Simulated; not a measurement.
# Graphene on SnSe2: bands of a van der Waals stack, part 2 of 4

Wanted: the spectral function of graphene on SnSe2 in each sheet's zone. Spin–orbit coupling is left out of the bands unless a step names it.

DFT, PBE, plane-wave PAW, default files, scalar-relativistic.

So far, work function, upper face (eV): step 2 (relaxing the atoms) 4.30.

## 3. Effective bands

The supercell folds the bands of 7 small cells together. Projecting each state on the small cell's wave vectors undoes that and gives the initial-state part of what angle-resolved photoemission maps, without matrix elements.

The input, input.yaml:

```yaml
crystal:
  lattice:
    - [6.5494054238, 0.0, 0.0]
    - [-3.2747027119, 5.6719514767, 0.0]
    - [0.0, 0.0, 20.4057280065]
  atoms:
    - { symbol: C, position: [0.1904470877, 0.2380770839, 0.6605524301] }
    - { symbol: C, position: [0.3333333333, 0.6666666667, 0.6605685442] }
    - { symbol: C, position: [0.4761443932, 0.0951886428, 0.6600596065] }
    - { symbol: C, position: [0.6190442497, 0.5238556068, 0.6600596065] }
    - { symbol: C, position: [0.7619229161, 0.9523700038, 0.6605524301] }
    - { symbol: C, position: [0.9048113572, 0.3809557503, 0.6600596065] }
    - { symbol: C, position: [0.0476299962, 0.8095529123, 0.6605524301] }
    - { symbol: C, position: [0.2380646021, 0.0475998151, 0.6604047074] }
    - { symbol: C, position: [0.380947652, 0.476221759, 0.6604904399] }
    - { symbol: C, position: [0.523778241, 0.904725893, 0.6604904399] }
    - { symbol: C, position: [0.6666666667, 0.3333333333, 0.6597189579] }
    - { symbol: C, position: [0.809535213, 0.7619353979, 0.6604047074] }
    - { symbol: C, position: [0.9524001849, 0.190464787, 0.6604047074] }
    - { symbol: C, position: [0.095274107, 0.619052348, 0.6604904399] }
    - { symbol: Se, position: [0.3337588899, 0.3329892227, 0.4916741555] }
    - { symbol: Se, position: [0.6670107773, 0.0007696672, 0.4916741555] }
    - { symbol: Se, position: [-0.0007696672, 0.6662411101, 0.4916741555] }
    - { symbol: Sn, position: [0.0, 0.0, 0.4127122207] }
    - { symbol: Sn, position: [0.3333333333, 0.6666666667, 0.4128149611] }
    - { symbol: Sn, position: [0.6666666667, 0.3333333333, 0.4124235507] }
    - { symbol: Se, position: [0.3328521907, 0.9994579419, 0.3336271719] }
    - { symbol: Se, position: [0.6666057512, 0.6671478093, 0.3336271719] }
    - { symbol: Se, position: [1.0005420581, 0.3333942488, 0.3336271719] }
kpoints:
  mp_grid: { grid: [6, 6, 1] }
scf:
  occupations: { method: fermi_dirac, width: 0.05 }
  n_extra_bands: 20
hamiltonian:
  xc: pbe
  pseudopotentials: { kind: paw }
output:
  forces: true
  write_potential: true
  volumetric_format: []
  dos:
    projected:
      site_lists:
        upper: [0, 1, 2, 3, 4, 5, 6, 7, 8, 9, 10, 11, 12, 13]
        lower: [14, 15, 16, 17, 18, 19, 20, 21, 22]
    de: 0.05
    e_range: [-30, 12]
    method: { smearing: { sigma: 0.15, scheme: gaussian } }
  eigenstates:
    kpoints:
      - [0.33333333, 0.33333333, 0.0]
      - [0.25, 0.3125, 0.0]
      - [0.16666667, 0.29166667, 0.0]
      - [0.08333333, 0.27083333, 0.0]
      - [0.0, 0.25, 0.0]
      - [-0.08333333, 0.22916667, 0.0]
      # [... 30 more points ...]
      - [0.375, 0.125, 0.0]
      - [0.35416667, 0.22916667, 0.0]
    e_range: [-6.0, 4.0]
    unfold:
      supercell_matrix: [[3, 1, 0], [-1, 2, 0], [0, 0, 1]]
      layers: { axis: 3, edges: [0.000586, 0.576077, 0.993608] }
efield:
  axis: 3
  dipole_correction: true
```

On the command line:

```console
$ dft run input.yaml --threads 4 --pin off --max-ram 14336MiB --backend cpu --events-out ev --progress --plain --runs-dir out
```

Numbers of over 12 decimals in the logs are rounded to 6 here.

The program printed:

```text
[...]
Crystal: 23 atoms, lattice volume = 758.030 Å³
Basis set: ecut = 420 eV, 14685 PW (Γ), exchange–correlation on 90×90×288 points (8 copies of the dense FFT grid, shifted against one another)
Bands: 117, of which v1, the nominal top of the filled ones, is band 97 counted from 1 (96 counted from 0)
Symmetry: 3 space group operations
[...]
k-points: 8 of 36 (time reversal used)
[...]
SCF iter   1: F=—  HF=-54403.156193 eV  |F-HF|=—  |Δ(HF+E_count)|=         —  Δρ=2.29e-3  dr2=1.10e-1  ethr=1.77e-3  p=0.155 e·Å  D=3.69e-2 V/Å  ΔV_dip=-0.75 eV  dr2_dipole=3.47e-3  V_vac-E_F(+/−)=4.37/5.13 eV  ⟨swp⟩=7.1  Hψ=3841  notcnv=0  defer=30
[...]
SCF iter   9: F=-54403.145706 eV  HF=-54403.145705 eV  |F-HF|=1.99e-8  |Δ(HF+E_count)|=   4.46e-8  Δρ=4.06e-7  dr2=7.25e-10  ethr=7.58e-12  p=0.163 e·Å  D=3.89e-2 V/Å  ΔV_dip=-0.79 eV  dr2_dipole=8.90e-12  V_vac-E_F(+/−)=4.37/5.16 eV  ⟨swp⟩=10.4  Hψ=5962  notcnv=0
SCF 1 converged in 9 iterations: F = -54403.145706 eV  dr2 = 7.25e-10
[...]
NSCF: frozen V_eff on 38 k-points
efield: sawtooth ramp at fractional position 0.9471 (kept from the solve that this one continues, or follows in the run), width 0.1000; the density the first Hamiltonian is built on has a dipole p = 0.163 e·Å; the dipole correction subtracts the counter field D = 3.89e-2 V/Å, which shifts the + side's vacuum level by -0.79 eV against the − side's; the planar-averaged density in the ramp window peaks in size at 1.1e-5 e/Å³
[...]
SCF converged after 9 iterations
an eigenvalue changed by more than its tolerance at an iteration that met the thresholds in force, so the SCF went on 1 time: the last check found none over its tolerance
Free energy (F): -54403.145706 eV
[...]
Internal energy: -54403.134560 eV  (E = F + TS)
E sigma→0 (E₀):  -54403.140133 eV
Entropy (-TS):   -0.011145 eV (-0.485 meV/atom)
Fermi energy:    1.285326 eV
Dipole field:    D = 0.038907 V/Å  (p = 0.162988 e·Å, saw-weighted, corrected)
Work function:   Φ+ = 4.3693 eV   Φ− = 5.1632 eV
[...]
--- Forces (eV/Å), atoms counted from 1 ---
  atom   1  C      0.00283349     0.00487208     0.02744947
  atom   2  C      0.00000000    -0.00000000     0.04580984
  atom   3  C      0.00646011     0.00231370     0.04695759
  atom   4  C     -0.00122633    -0.00675147     0.04695759
  atom   5  C     -0.00563609     0.00001783     0.02744947
  atom   6  C     -0.00523378     0.00443777     0.04695759
  atom   7  C      0.00280260    -0.00488991     0.02744947
  atom   8  C     -0.00219656     0.00203190     0.04089169
  atom   9  C      0.00343612    -0.00470300     0.02830157
  atom  10  C      0.00235486     0.00532727     0.02830157
  atom  11  C      0.00000000     0.00000000     0.06155823
  atom  12  C      0.00285795     0.00088633     0.04089169
  atom  13  C     -0.00066139    -0.00291823     0.04089169
  atom  14  C     -0.00579098    -0.00062427     0.02830157
  atom  15  Se    -0.00070721     0.00245278     0.00310636
  atom  16  Se    -0.00177057    -0.00183885     0.00310636
  atom  17  Se     0.00247778    -0.00061393     0.00310636
  atom  18  Sn     0.00000000    -0.00000000    -0.09061836
  atom  19  Sn     0.00000000     0.00000000    -0.08987636
  atom  20  Sn    -0.00000000     0.00000000    -0.09735217
  atom  21  Se     0.00520233     0.00134670    -0.08989111
  atom  22  Se    -0.00143489    -0.00517870    -0.08989111
  atom  23  Se    -0.00376744     0.00383200    -0.08989111
  max |Σ_I F_I| component: 3.21e-5 eV/Å
--- Band table (eV; the first three rows and the last of 8) ---
  k-point 0: bands = [... 93 lower, 0.1198, 0.1198, 0.5105, 0.5105, 2.2526, 2.2743, 2.2752, 3.7618, ... 16 higher]
  k-point 1: bands = [... 93 lower, -0.2674, -0.1591, 0.2605, 0.4577, 2.2251, 2.3441, 2.7116, 3.8625, ... 16 higher]
  k-point 2: bands = [... 93 lower, -0.1574, -0.0042, 0.0296, 0.0921, 1.7554, 2.5346, 2.7749, 2.9780, ... 16 higher]
  k-point 7: bands = [... 93 lower, 0.2987, 0.2989, 0.3051, 1.3726, 1.3730, 1.8279, 1.8375, 1.8382, ... 16 higher]
```

Wall time 3 min (4 threads of Arm Neoverse V1, shared host); peak memory 3.6 GiB.

Numbers from this step:

| Quantity | Value |
| --- | --- |
| free energy | -54403.1457 eV |
| energy at zero smearing | -54403.1401 eV |
| smearing term TS | 0.01115 eV |
| Fermi energy | 1.285 eV |
| zero of energy | Fermi level |
| share of occupied states in no projected shell | 0.0051 of the occupied states in the window |
| DOS at the Fermi level | 1.257 states/eV/cell |
| work function, upper face | 4.369 eV |
| work function, lower face | 5.163 eV |

A(k,E), total over k along the path and E. Zero: Fermi level.

Ten even steps from '_' (0.02 eV⁻¹) to '@' (2.79 eV⁻¹), each cell a mean:
```
..____::..__________________..__________..::______________..
______--________________....______________::..______________
____::____________________________________..::______________
____::______________________________________--====--::..____
__::::....________________________________..::----==++==..__
..::....::..__________..::..______________............====..
====....________________________________....______..____====
%%..____________________________________________________::%%
==..____________________________________________________::==
--==..____________________________________..__________..==--
****--::..____....________________........::::......::**##**
::==++--::::::..........__........::::::--::::------**##--::
..--**::::::::::..::----::::----::......::::::====**++::::..
::::--::......__....::------::::..______....==##**==::......
**--..==________........--::........______--++------....--**
::::::::::__........::##@@@@==..........::====..::::==++==::
__::::::==::......::**++..--##==........::==::----++==::..__
____::..--::......==++..____--++--______::....==--::..______
______..::::__..----..______..::++::__..--__::..____________
______..::==::::::++__________--::++--==..::..______________
________..::==::==..____________..::##++::..________________
____________::++::..____________==..==**..__________________
```
Columns: k along the path (Å⁻¹) from 0 to 4.00; rows upwards: E (eV) from -5.7 to 3.27.

A(k,E), top over k along the path and E. Zero: Fermi level.

Ten even steps from '_' (0.00 eV⁻¹) to '@' (2.74 eV⁻¹), each cell a mean:
```
______::__________________________________..________________
______--__________________________________::..______________
____::____________________________________..::______________
____::______________________________________--====--..______
__::..________________________________________..::::==--____
__..________________________________________________..--::__
::::____________________________________________________--::
**______________________________________________________..##
==..____________________________________________________..==
..::____________________________________________________--..
__::..________________________________________________::::__
__....______________________________________________::--____
____--________________________________________....----______
____....____________________________________::====::________
______--______________..--::______________..--....__________
______....__________..##@@@@--____________::..______________
________::__________**++..--##--________..::________________
________....______==++..____--++::______::__________________
________....____::--..______..::==..__..::__________________
__________::..__::++__________--::==::==____________________
____________--::--..____________....**--____________________
____________::++::..____________==..==++..__________________
```
Columns: k along the path (Å⁻¹) from 0 to 4.00; rows upwards: E (eV) from -5.7 to 3.27.

A(k,E), bottom over k along the path and E. Zero: Fermi level.

Values in eV⁻¹, 12 rows by 16 columns, each cell a mean:
```
0.19 0.13 0.16 0.05 0.04 0.11 0.17 0.20 0.10 0.06 0.07 0.10 0.05 0.06 0.07 0.18
0.05 0.08 0.06 0.04 0.03 0.04 0.13 0.06 0.03 0.02 0.06 0.05 0.07 0.05 0.08 0.05
0.12 0.33 0.32 0.20 0.15 0.17 0.24 0.24 0.11 0.08 0.21 0.27 0.42 0.36 0.37 0.13
0.52 0.37 0.30 0.20 0.07 0.09 0.23 0.14 0.12 0.21 0.23 0.29 0.08 0.22 0.14 0.46
0.19 0.10 0.07 0.04 0.08 0.04 0.03 0.03 0.05 0.07 0.08 0.09 0.11 0.07 0.14 0.20
0.99 0.50 0.29 0.15 0.20 0.12 0.10 0.10 0.13 0.24 0.31 0.48 0.29 0.24 0.49 1.06
0.74 0.89 0.73 0.63 0.55 0.52 0.41 0.49 0.60 0.56 0.72 0.69 0.85 0.83 0.97 0.68
0.87 0.46 0.29 0.29 0.31 0.55 0.58 0.58 0.41 0.21 0.22 0.51 0.65 0.57 0.45 0.89
0.74 0.52 0.21 0.32 0.38 0.26 0.05 0.10 0.34 0.51 0.48 0.56 0.51 0.82 1.24 0.81
0.16 0.53 0.46 0.34 0.34 0.11 0.09 0.10 0.22 0.18 0.18 0.24 0.86 0.82 0.33 0.12
0.11 0.25 0.45 0.36 0.20 0.07 0.11 0.09 0.09 0.33 0.21 0.41 0.22 0.14 0.08 0.10
0.03 0.06 0.19 0.19 0.06 0.04 0.02 0.02 0.04 0.13 0.38 0.19 0.07 0.06 0.04 0.03
```
Columns: k along the path (Å⁻¹) from 0 to 4.00; rows upwards: E (eV) from -5.7 to 3.27.

Peaks of A(k,E) at the labelled points: for each region the eleven nearest the zero at most, each over 6 % of that point's highest, and the highest may be left out; weight and spread sum the levels within three half widths or 0.3 eV, so near peaks share levels. Peaks of the spectral function, the first 40 of 42 rows:

```
point  weight on  E (eV)  A (1/eV)  weight near the peak  rms spread of levels (eV)
    K      total   -2.64     2.757                 1.291                      0.023
    K      total    -1.6     0.895                 0.311                      0.007
    K      total   -0.98     2.612                  1.16                      0.003
    K      total    0.08      4.34                 1.968                          0
    K      total    0.54     1.611                 0.549                      0.005
    K        top    0.08     4.134                 1.951                          0
    K     bottom   -4.64     0.211                 0.087                      0.003
    K     bottom   -2.64      2.74                 1.289                      0.023
    K     bottom    -1.6     0.849                 0.305                      0.007
    K     bottom   -0.98     2.502                 1.147                      0.003
    K     bottom    0.54     1.169                 0.534                      0.005
    Γ      total   -4.52     0.258                 0.156                      0.175
    Γ      total   -2.98      4.29                 1.999                          0
    Γ      total   -2.08     1.613                  0.81                      0.136
    Γ      total    0.98     0.978                 0.453                       0.01
    Γ      total    2.48     0.582                 0.254                          0
    Γ        top   -2.98     4.241                 1.999                          0
    Γ     bottom   -4.52     0.218                 0.156                      0.175
    Γ     bottom    -4.2     0.183                 0.156                      0.175
    Γ     bottom   -2.08     1.444                 0.786                      0.138
    Γ     bottom   -0.78     0.095                  0.05                      0.195
    Γ     bottom    0.98     0.902                 0.423                       0.01
    Γ     bottom    2.48     0.539                 0.249                          0
    M      total    -3.9     1.616                 1.136                      0.144
    M      total   -3.62     1.422                 1.162                      0.168
    M      total    -2.3     2.421                 1.476                      0.095
    M      total   -1.76     1.572                 1.284                      0.237
    M      total    -1.3     0.939                 0.464                      0.141
    M      total       0     0.196                 0.062                          0
    M      total    1.44     1.317                 1.408                      0.184
    M      total    1.82     2.015                 1.408                      0.184
    M        top    -2.2       1.5                 0.981                      0.124
    M        top    1.82       1.8                 0.984                      0.143
    M     bottom   -5.32     0.106                 0.036                      0.007
    M     bottom    -3.9     1.593                 1.132                      0.144
    M     bottom   -3.64     1.391                 1.132                      0.144
    M     bottom   -2.96     0.282                  0.07                      0.114
    M     bottom   -2.32     1.063                 0.513                       0.07
    M     bottom   -1.76     1.352                 0.707                      0.166
    M     bottom    -1.3     0.857                 0.451                      0.142
```

The DOS has structure finer than the step of the table below, so its rows give means over 1 eV, whole bins alone (the curve runs from -23.9 to 4.88 eV). Peaks (eV: height): total -21.9: 99.1, -12.4: 19.0, -1.7: 16.5, 4.5: 17.9; C 2p -6.2: 8.33, -5.3: 6.77, -4.5: 5.23, -3.6: 5.52; Se 4p -2.9: 8.23, -1.7: 13.4, 1.0: 4.47, 4.5: 4.18; Se 4s -12.4: 12.7; Sn 5p -4.6: 1.95, -2.9: 2.43, 4.0: 4.70, 4.5: 7.06.

The DOS by E, zero at the Fermi level; means over each step; 7 of 8 lines; values in states/eV/cell:

```
E (eV)   total    C 2p    Se 4p    Se 4s    Sn 5p    Sn 5s     C 2s
   -23       0       0        0        0        0        0        0
   -22    30.0  5.1e-5   0.0642   0.0451  0.00700   7.9e-4        0
   -21  0.0247       0   2.7e-5        0        0        0        0
   -20  0.0157  3.1e-4        0        0        0        0   0.0151
   -19    1.86   0.224   3.7e-4   8.1e-5   4.4e-5        0     1.61
   -18    2.21   0.601   1.2e-4   5.4e-5   2.2e-5   4.2e-6     1.57
   -17    2.34   0.839   5.4e-5   6.3e-5   2.2e-5        0     1.46
   -16    2.23   0.925   4.1e-5   1.0e-4   1.9e-5        0     1.27
   -15    2.46    1.08  0.00131   0.0227   8.0e-4  0.00942     1.32
   -14    4.45    1.02   0.0861     1.40    0.224    0.412     1.29
   -13    8.26    1.02   0.0853     5.28     1.05    0.212    0.564
   -12    5.84    1.75   0.0158     2.85    0.223   0.0526    0.887
   -11    2.32    1.57   9.0e-5   1.0e-4   3.2e-5   1.7e-5    0.727
   -10    2.60    2.01   1.0e-4   3.6e-5   1.9e-5   1.5e-5    0.567
    -9    2.64    2.17   1.1e-4   1.9e-5   1.4e-5   1.7e-5    0.450
    -8    5.83    2.85    0.879    0.160  0.00156     1.46    0.432
    -7    8.25    4.89     1.01    0.579  0.00351     1.39    0.282
    -6    6.79    5.97    0.231    0.141   0.0215    0.178    0.187
    -5    8.33    4.58     2.22    0.128     1.21  0.00511    0.107
    -4    8.74    4.13     3.01    0.159     1.27   0.0506   0.0487
    -3    9.98    3.32     4.84    0.182     1.47   0.0605  0.00670
    -2    11.2    2.59     7.82   0.0792    0.540   0.0591   8.3e-4
    -1    7.51    1.01     6.25   0.0190    0.125   0.0122   3.7e-4
     0    1.35   0.223    0.673  0.00753   0.0240    0.370   7.1e-5
     1    5.13    1.01     2.49   0.0284    0.119     1.33   1.2e-4
     2    3.85    2.91    0.471   0.0168   0.0516    0.262   4.2e-5
     3    3.43    1.68    0.323    0.189    0.984  0.00877   1.3e-4
     4    10.9    1.45     2.13    0.385     4.39   0.0183  0.00191
```

Sums over each group's atoms; a table of it gives point samples, which can step over narrow peaks. DOS of the group against E, zero at the Fermi level; values in states/eV:

```csv
E (eV),upper: C 2p,lower: Se 4p,lower: Se 4s,lower: Sn 5p,lower: Sn 5s,upper: C 2s,lower: Sn 4d
-22,1.1e-4,0.130,0.0998,0.0139,0.00165,5.2e-6,55.9
-20,0,0,0,0,0,3.5e-6,0
-18,0.561,1.2e-4,5.2e-5,2.2e-5,3.9e-6,1.53,0
-16,1.35,5.9e-5,1.5e-4,2.8e-5,0,1.84,0
-14,1.21,0.0998,1.55,0.242,0.484,1.62,6.7e-4
-12,1.49,0.00110,0.211,0.0147,0.00348,0.749,0.00200
-10,2.77,1.2e-4,4.4e-5,2.3e-5,1.9e-5,0.766,0
-8,3.08,0.656,0.0834,6.4e-4,1.13,0.432,0.00153
-6,5.53,0.0423,0.00825,0.00822,0.00764,0.0634,1.5e-4
-4,3.35,3.14,0.169,1.33,0.0630,0.0551,0.00647
-2,2.60,8.24,0.0953,0.575,0.0781,8.2e-4,0.0209
0,0.440,0.458,0.00471,0.00843,0.258,5.9e-5,6.5e-4
2,2.70,0.154,0.00279,0.0170,0.0824,3.1e-5,0
4,1.51,2.02,0.369,4.35,0.0176,0.00276,3.4e-4
```

(Part 2 of 4 ends here.)

[Logs are printed without paths, hosts, clocks, repeated set-up lines and the standing remarks that a program may print on its own settings, such as how far it seeks lower states.]

[Hosts, paths, dates, database ids (printed as entryN), source tags and the programs' standing remarks are cut or masked in the printed files.]

[Maps of the electrostatic potential energy from the program leave out the sawtooth potential of an applied field or a dipole correction, so their vacuum need not be flat; work functions include it.]
